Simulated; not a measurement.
# LiIF (built on the sites of a database entry of CsBrF): following an unstable mode, part 2 of 3

Which phase does LiIF (built on the sites of a database entry of CsBrF) fall into along its unstable mode, and how much energy does it gain?

DFT PBEsol, scalar-relativistic, plane waves, PAW.

So far. Step 4 (The mode frozen in, largest atomic shift 0.6 Å): The run ends at a pressure of -0.55 GPa, with forces up to 0.59 eV/Å. Step 5 (Energy along the mode, all amplitudes (two of the runs …): The lowest of the steps tried is the last one, at 0.6 Å, 75.6 meV/atom below the parent; the bottom of the well need not coincide with a step.

The structure was built from a prototype and need not be the compound's stable phase.

**6. Relaxation from the frozen mode**

Starting from the lowest point found, all atoms and the cell are let go, so that strain and other modes of the same symmetry can join in.

File input.yaml:

```yaml
crystal:
  lattice:
    - [-1.8848548393, 1.8848548393, 9.3838544563]
    - [1.8848548393, -1.8848548393, 9.3838544563]
    - [1.8848548393, 1.8848548393, -9.3838544563]
  atoms:
    - { symbol: Li, position: [0.6982081847, 0.8573716352, 0.1591634505] }
    - { symbol: Li, position: [0.3017918153, 0.4609552659, 0.1591634505] }
    - { symbol: I, position: [0.0723722315, 0.0728396343, 0.0004674027] }
    - { symbol: I, position: [0.9276277685, 0.9280951712, 0.0004674027] }
    - { symbol: F, position: [0.7915870333, 0.7303234716, -0.0612635617] }
    - { symbol: F, position: [0.2084129667, 0.147149405, -0.0612635617] }
kpoints:
  mp_grid: { grid: [16, 16, 16] }
hamiltonian:
  xc: pbesol
scf:
  occupations: { method: methfessel_paxton, width: 0.2 }
output:
  forces: true
  stress: true
  eigenvalues: true
relax:
  adjacent_minimum: "off"
  f_tol: 0.002
  max_steps: 120
  cell: { stress_tol: 0.03 }
```

On the command line:

```console
$ dft run input.yaml --threads 8 --pin off --max-ram 14336MiB --backend cpu --events-out ev --progress --plain --runs-dir out
```

Numbers of over 12 decimals in the logs are rounded to 6 here.

Output:

```text
[...]
Crystal: 6 atoms, lattice volume = 133.351 Å³
Basis set: ecut = 420 eV, 2611 PW (Γ), FFT grids on a1+a3, a2+a3, a3, exchange–correlation on 54×54×144 points (8 copies of the dense FFT grid, shifted against one another)
Bands: 33, of which v1, the nominal top of the filled ones, is band 27 counted from 1 (26 counted from 0)
Symmetry: 4 space group operations
[...]
k-points: 621 of 4096 (time reversal used)
[...]
SCF iter   1: F=—  HF=-16875.541704 eV  |F-HF|=—  |Δ(HF+E_count)|=         —  Δρ=8.71e-3  dr2=8.62e-2  ethr=1.77e-3  ⟨swp⟩=8.4  Hψ=99486  notcnv=0
[...]
SCF iter   9: F=-16875.517512 eV  HF=-16875.517512 eV  |F-HF|=1.64e-7  |Δ(HF+E_count)|=   1.11e-6  S|Δr|=    0.00e0  Δρ=6.48e-6  dr2=9.48e-8  ethr=1.85e-10  ⟨swp⟩=10.9  Hψ=107930  notcnv=0
SCF 1 converged in 9 iterations: F = -16875.517512 eV  dr2 = 9.48e-8
[...]
relax step   1: F+E_penalty+E_count = -16875.51751240 eV  Δ(F+E_penalty+E_count) = +0.000e0 eV  max|allowed force component| = 5.064e-1 eV/Å  Δτ_max = 0.0000 Å  P = -0.546 GPa  Ω = 133.351 Å³  (9 SCF iters, dr2 threshold 1.00e-7 eV, accepted)
Crystal: 6 atoms, lattice volume = 139.424 Å³
Basis set: ecut = 420 eV, 2755 PW (Γ), FFT grids on a1+a3, a2+a3, a3, exchange–correlation on 54×54×144 points (8 copies of the dense FFT grid, shifted against one another)
[...]
iter 1 solved again at ethr=2.17e-4 eV; its pass at ethr=3.10e-3 eV (dr2=1.17e-1 eV) is discarded
[...]
SCF iter   7: F=-16875.748584 eV  HF=-16875.748583 eV  |F-HF|=8.03e-7  |Δ(HF+E_count)|=   6.18e-6  S|Δr|=    0.00e0  Δρ=1.51e-5  dr2=4.49e-7  ethr=1.11e-9  ⟨swp⟩=10.3  Hψ=106543  notcnv=0
SCF 2 converged in 7 iterations: F = -16875.748584 eV  dr2 = 4.49e-7
relax step   2: F+E_penalty+E_count = -16875.74858401 eV  Δ(F+E_penalty+E_count) = -2.311e-1 eV  max|allowed force component| = 4.523e-1 eV/Å  Δτ_max = 0.1062 Å  P = -1.244 GPa  Ω = 139.424 Å³  energy of the carried Pulay correction = -7.781e-3 eV  (7 SCF iters, dr2 threshold 6.00e-7 eV, accepted)
Crystal: 6 atoms, lattice volume = 135.516 Å³
Basis set: ecut = 420 eV, 2627 PW (Γ), FFT grids on a1+a3, a2+a3, a3, exchange–correlation on 54×54×144 points (8 copies of the dense FFT grid, shifted against one another)
[...]
SCF iter   7: F=-16876.062124 eV  HF=-16876.062123 eV  |F-HF|=2.36e-7  |Δ(HF+E_count)|=   1.05e-6  S|Δr|=    0.00e0  Δρ=1.60e-5  dr2=2.47e-7  ethr=1.11e-9  ⟨swp⟩=9.4  Hψ=99407  notcnv=0
SCF 3 converged in 7 iterations: F = -16876.062124 eV  dr2 = 2.47e-7
relax step   3: F+E_penalty+E_count = -16876.06212360 eV  Δ(F+E_penalty+E_count) = -3.135e-1 eV  max|allowed force component| = 2.588e-1 eV/Å  Δτ_max = 0.1950 Å  P = -0.104 GPa  Ω = 135.516 Å³  energy of the carried Pulay correction = -2.814e-3 eV  (7 SCF iters, dr2 threshold 6.00e-7 eV, accepted)
[... from here on, the SCF cycles and remarks between the steps are left out ...]
relax step   4: F+E_penalty+E_count = -16876.20771001 eV  Δ(F+E_penalty+E_count) = -1.456e-1 eV  max|allowed force component| = 2.467e-1 eV/Å  Δτ_max = 0.1928 Å  P = -0.409 GPa  Ω = 136.923 Å³  energy of the carried Pulay correction = -4.619e-3 eV  (7 SCF iters, dr2 threshold 6.00e-7 eV, accepted)
relax step   5: F+E_penalty+E_count = -16876.32128402 eV  Δ(F+E_penalty+E_count) = -1.136e-1 eV  max|allowed force component| = 2.693e-1 eV/Å  Δτ_max = 0.1950 Å  P = +0.277 GPa  Ω = 134.564 Å³  energy of the carried Pulay correction = -1.582e-3 eV  (7 SCF iters, dr2 threshold 6.00e-7 eV, accepted)
relax step   6: F+E_penalty+E_count = -16876.42665522 eV  Δ(F+E_penalty+E_count) = -1.054e-1 eV  max|allowed force component| = 2.075e-1 eV/Å  Δτ_max = 0.1951 Å  P = -0.479 GPa  Ω = 135.476 Å³  energy of the carried Pulay correction = -2.763e-3 eV  (7 SCF iters, dr2 threshold 6.00e-7 eV, accepted)
relax step   7: F+E_penalty+E_count = -16876.52497118 eV  Δ(F+E_penalty+E_count) = -9.832e-2 eV  max|allowed force component| = 7.553e-2 eV/Å  Δτ_max = 0.2000 Å  P = -0.265 GPa  Ω = 132.825 Å³  energy of the carried Pulay correction = +6.906e-4 eV  (8 SCF iters, dr2 threshold 6.00e-7 eV, accepted)
relax step   8: F+E_penalty+E_count = -16876.55505757 eV  Δ(F+E_penalty+E_count) = -3.009e-2 eV  max|allowed force component| = 3.618e-2 eV/Å  Δτ_max = 0.1617 Å  P = -0.085 GPa  Ω = 131.163 Å³  energy of the carried Pulay correction = +2.891e-3 eV  (8 SCF iters, dr2 threshold 6.00e-7 eV, accepted)
relax step   9: F+E_penalty+E_count = -16876.55704913 eV  Δ(F+E_penalty+E_count) = -1.992e-3 eV  max|allowed force component| = 6.099e-3 eV/Å  Δτ_max = 0.0274 Å  P = -0.024 GPa  Ω = 130.685 Å³  energy of the carried Pulay correction = +3.529e-3 eV  (7 SCF iters, dr2 threshold 8.18e-8 eV, accepted)
relax step  10: F+E_penalty+E_count = -16876.55714582 eV  Δ(F+E_penalty+E_count) = -9.669e-5 eV  max|allowed force component| = 7.852e-4 eV/Å  Δτ_max = 0.0061 Å  P = -0.000 GPa  Ω = 130.663 Å³  energy of the carried Pulay correction = +3.558e-3 eV  (7 SCF iters, dr2 threshold 2.54e-9 eV, accepted)
relax step  11: F+E_penalty+E_count = -16876.55712872 eV  Δ(F+E_penalty+E_count) = +1.710e-5 eV  max|allowed force component| = 2.428e-3 eV/Å  Δτ_max = 0.0025 Å  P = -0.003 GPa  Ω = 130.679 Å³  energy of the carried Pulay correction = +3.538e-3 eV  (8 SCF iters, accepted)
relax step  12: F+E_penalty+E_count = -16876.55712844 eV  Δ(F+E_penalty+E_count) = +2.790e-7 eV  max|allowed force component| = 9.985e-5 eV/Å  Δτ_max = 0.0004 Å  P = -0.000 GPa  Ω = 130.679 Å³  energy of the carried Pulay correction = +3.537e-3 eV  (6 SCF iters, dr2 threshold 3.68e-10 eV, accepted)
relax step  13: F+E_penalty+E_count = -16876.56777803 eV  Δ(F+E_penalty+E_count) = -1.065e-2 eV  max|allowed force component| = 1.304e-3 eV/Å  Δτ_max = 0.0000 Å  P = +0.113 GPa  Ω = 130.679 Å³  stress off target by 2.34e-1 GPa  SCF on the basis re-selected at this cell (its energy is not comparable with the rows above)  (9 SCF iters)
relax step  14: F+E_penalty+E_count = -16876.56873365 eV  Δ(F+E_penalty+E_count) = -9.556e-4 eV  max|allowed force component| = 1.895e-3 eV/Å  Δτ_max = 0.0151 Å  P = +0.021 GPa  Ω = 130.731 Å³  energy of the carried Pulay correction = -5.732e-5 eV  (6 SCF iters, dr2 threshold 1.36e-7 eV, accepted)
relax step  15: F+E_penalty+E_count = -16876.56864215 eV  Δ(F+E_penalty+E_count) = +9.150e-5 eV  max|allowed force component| = 6.638e-3 eV/Å  Δτ_max = 0.0033 Å  P = -0.016 GPa  Ω = 130.808 Å³  energy of the carried Pulay correction = -1.581e-4 eV  (7 SCF iters, dr2 threshold 2.27e-9 eV, accepted)
relax step  16: F+E_penalty+E_count = -16876.56870273 eV  Δ(F+E_penalty+E_count) = -6.058e-5 eV  max|allowed force component| = 3.585e-4 eV/Å  Δτ_max = 0.0006 Å  P = -0.000 GPa  Ω = 130.767 Å³  energy of the carried Pulay correction = -1.036e-4 eV  (5 SCF iters, dr2 threshold 4.68e-9 eV, accepted)
[...]
SCF iter   8: F=-16876.568902 eV  HF=-16876.568902 eV  |F-HF|=7.28e-12  |Δ(HF+E_count)|=  4.00e-11  S|Δr|=    0.00e0  Δρ=3.23e-8  dr2=1.76e-12  ethr=1.00e-12  ⟨swp⟩=8.5  Hψ=104524  notcnv=0
SCF 17 converged in 8 iterations: F = -16876.568902 eV  dr2 = 1.76e-12
relax step  17: F+E_penalty+E_count = -16876.56890185 eV  Δ(F+E_penalty+E_count) = -1.991e-4 eV  max|allowed force component| = 2.238e-4 eV/Å  Δτ_max = 0.0000 Å  P = +0.002 GPa  Ω = 130.767 Å³  stress off target by 1.84e-2 GPa  SCF on the basis re-selected at this cell (its energy is not comparable with the rows above)  (8 SCF iters)
[...]
SCF converged after 8 iterations
[...]
Free energy (F): -16876.568902 eV
[...]
Internal energy: -16876.573488 eV  (E = F + TS)
E sigma→0 (E₀):  -16876.570048 eV
Entropy (-TS):   0.004586 eV (0.764 meV/atom)
Fermi energy:    4.435219 eV
[...]
--- Forces (eV/Å), atoms counted from 1 ---
  atom   1  Li    -0.00002205     0.00000000    -0.00003868
  atom   2  Li    -0.00002205     0.00000000     0.00003868
  atom   3  I     -0.00004008     0.00000000    -0.00022378
  atom   4  I     -0.00004008     0.00000000     0.00022378
  atom   5  F      0.00006387     0.00000000    -0.00006842
  atom   6  F      0.00006387     0.00000000     0.00006842
  max |Σ_I F_I| component: 3.48e-6 eV/Å
--- Stress (GPa, compression-positive) ---
        0.011641       0.000000       0.000000
        0.000000       0.011951       0.000000
        0.000000       0.000000      -0.018435
  P = ⅓ Tr σ = 0.0017 GPa (0.017 kbar)
--- Band table (eV; the first three rows and the last of 621) ---
  k-point 0: bands = [... 23 lower, 2.5951, 2.5952, 4.1177, 4.1178, 5.3881, 8.3110, 9.8199, 9.8923, ... 2 higher]
  k-point 1: bands = [... 23 lower, 2.4752, 2.4948, 3.9965, 4.0233, 5.4052, 8.5470, 9.9027, 9.9933, ... 2 higher]
  k-point 2: bands = [... 23 lower, 2.1804, 2.2310, 3.6921, 3.7736, 5.4525, 9.1226, 9.9733, 10.4031, ... 2 higher]
  k-point 620: bands = [... 23 lower, 2.6198, 2.6199, 4.0771, 4.0772, 4.6810, 8.3534, 9.7145, 10.1011, ... 2 higher]
--- Relaxed structure (15 steps of the walk, 15 accepted, 2 SCFs on fresh bases) ---
  F+E_penalty+E_count = -16876.56890185 eV   max|allowed force component| = 2.238e-4 eV/Å   (the final SCF, on the basis selected at the relaxed cell)
  cell:  # Å, volume = 130.7668 Å³
    - [-1.975039, 1.975006, 8.380954]
    - [1.975039, -1.975006, 8.380954]
    - [1.975039, 1.975006, -8.380954]
  atoms:
    - { symbol: Li, position: [0.750006, 1.116116, 0.366110] }
    - { symbol: Li, position: [0.249994, 0.616104, 0.366110] }
    - { symbol: I, position: [0.080225, -0.053623, -0.133848] }
    - { symbol: I, position: [0.919775, 0.785928, -0.133848] }
    - { symbol: F, position: [0.755819, 0.621924, -0.133895] }
    - { symbol: F, position: [0.244181, 0.110286, -0.133895] }
```

Elapsed: 9.3 min, on 8 threads of Arm Neoverse V2, shared host; peak memory 2.2 GiB.

Step by step:

```csv
step,energy less that of the first step (eV),largest force component (eV/Å),pressure (GPa),volume (Å³)
1,0.0000,0.5064,-0.55,133.35
2,-0.2311,0.4523,-1.24,139.42
3,-0.5446,0.2588,-0.10,135.52
4,-0.6902,0.2467,-0.41,136.92
5,-0.8038,0.2693,0.28,134.56
6,-0.9091,0.2075,-0.48,135.48
7,-1.0075,0.0755,-0.27,132.83
8,-1.0375,0.0362,-0.09,131.16
9,-1.0395,0.0061,-0.02,130.69
10,-1.0396,0.0008,0.00,130.66
11,-1.0396,0.0024,0.00,130.68
12,-1.0396,0.0001,0.00,130.68
13*,-1.0503,0.0013,0.11,130.68
14,-1.0512,0.0019,0.02,130.73
15,-1.0511,0.0066,-0.02,130.81
16,-1.0512,0.0004,0.00,130.77
17*,-1.0514,0.0002,0.00,130.77
```

Relaxation steps marked * repeat the geometry before them on a plane-wave basis chosen anew for their cell, so energy and pressure can jump there.

Forces are held to the 4 operations that the run works with; a distortion that breaks them can't arise in this run.

```csv
cell as run,before,after,change
a (Å),9.755,8.834,-9.4 %
b (Å),9.755,8.834,-9.4 %
c (Å),9.755,8.834,-9.4 %
α (°),157.72,154.16,-2.3 %
β (°),157.72,154.16,-2.3 %
γ (°),31.72,36.86,+16.2 %
volume (Å³/atom),22.23,21.79,-1.9 %
```

The atoms that moved most (Å, as changes of fractional coordinates times the final cell):

```csv
atom,dx,dy,dz,length
Li2,0.817,0.000,-0.868,1.193
Li1,0.817,0.000,0.868,1.193
F6,-0.287,0.000,0.600,0.665
F5,-0.287,0.000,-0.600,0.665
I3,-0.531,0.000,0.132,0.547
I4,-0.531,0.000,-0.132,0.547
```

Final coordinates:

```xyz
6
Lattice="-1.9750 1.9750 8.3810 1.9750 -1.9750 8.3810 1.9750 1.9750 -8.3810" Properties=species:S:1:pos:R:3 pbc="T T T"
Li    1.4462    0.0000   12.5715
Li    1.4462    0.0000    4.1904
I    -0.5287    0.0000    1.3447
I    -0.5287    0.0000   15.4172
F    -0.5289    0.0000   12.6690
F    -0.5289    0.0000    4.0929
```

This step gave:

```yaml
pressure: 0.001719 GPa
volume_per_atom: 21.79 Å³
gap_on_the_k_mesh: 0.3197 eV
```

The distorted start has space group Imm2; the relaxation ends in I4/mmm.

**7. The new phase in its own primitive cell**

The relaxed structure is symmetrised, reduced to its primitive cell and relaxed tightly, as its phonons need.

File input.yaml:

```yaml
crystal:
  lattice:
    - [-1.9750226626, 1.9750226626, 8.3809538793]
    - [1.9750226626, -1.9750226626, 8.3809538793]
    - [1.9750226626, 1.9750226626, -8.3809538793]
  atoms:
    - { symbol: Li, position: [0.75, 0.25, 0.5] }
    - { symbol: Li, position: [0.25, 0.75, 0.5] }
    - { symbol: I, position: [0.080224528, 0.080224528, 0.0] }
    - { symbol: I, position: [0.919775472, 0.919775472, 0.0] }
    - { symbol: F, position: [0.7558190489, 0.7558190489, 0.0] }
    - { symbol: F, position: [0.2441809511, 0.2441809511, 0.0] }
kpoints:
  mp_grid: { grid: [10, 10, 10] }
hamiltonian:
  xc: pbesol
scf:
  occupations: { method: fixed }
output:
  forces: true
  stress: true
  eigenvalues: true
relax:
  adjacent_minimum: "off"
  f_tol: 0.001
  max_steps: 60
  cell: { stress_tol: 0.01 }
```

Output:

```text
[...]
Crystal: 6 atoms, lattice volume = 130.767 Å³
Basis set: ecut = 420 eV, 2561 PW (Γ), FFT grids on a1+a3, a2+a3, a3, exchange–correlation on 54×54×120 points (8 copies of the dense FFT grid, shifted against one another)
Bands: 33, of which v1, the nominal top of the filled ones, is band 27 counted from 1 (26 counted from 0)
Symmetry: 16 space group operations
[...]
cell:  # Å, volume = 130.7682 Å³
    - [-1.975727, 1.975727, 8.375063]
    - [1.975727, -1.975727, 8.375063]
    - [1.975727, 1.975727, -8.375063]
  atoms:
    - { symbol: Li, position: [0.75, 0.250000, 0.500000] }
    - { symbol: Li, position: [0.250000, 0.75, 0.500000] }
    - { symbol: I, position: [0.080288, 0.080288, 0] }
    - { symbol: I, position: [0.919712, 0.919712, 0] }
    - { symbol: F, position: [0.755697, 0.755697, 0] }
    - { symbol: F, position: [0.244303, 0.244303, 0] }
[key lines of the parts left out:]
SCF converged after 9 iterations
Free energy (F): -16876.570758 eV
Fermi energy:    4.356964 eV
P = ⅓ Tr σ = -0.0038 GPa (-0.038 kbar)
```

It took 22 s on 8 threads; peak memory 0.83 GiB; 2.8 min of CPU time.

Little changed from the start: no atom moved by 0.005 Å and no cell edge by 0.1 %.

This step gave:

| Item | Value |
| --- | --- |
| pressure | -0.003808 GPa |
| gap on the k-mesh | 0.3243 eV |
| direct gap on mesh | 0.6080 eV |

The largest force component left is 0.59 meV/Å and the pressure is -0.004 GPa, within the tolerances set. The cell now holds 21.79 Å³/atom.

(Part 2 of 3 ends here.)

[Logs are printed without paths, hosts, clocks, repeated set-up lines and the standing remarks that a program may print on its own settings, such as how far it seeks lower states.]

[Hosts, paths, dates, database ids (printed as entryN), source tags and the programs' standing remarks are cut or masked in the printed files.]
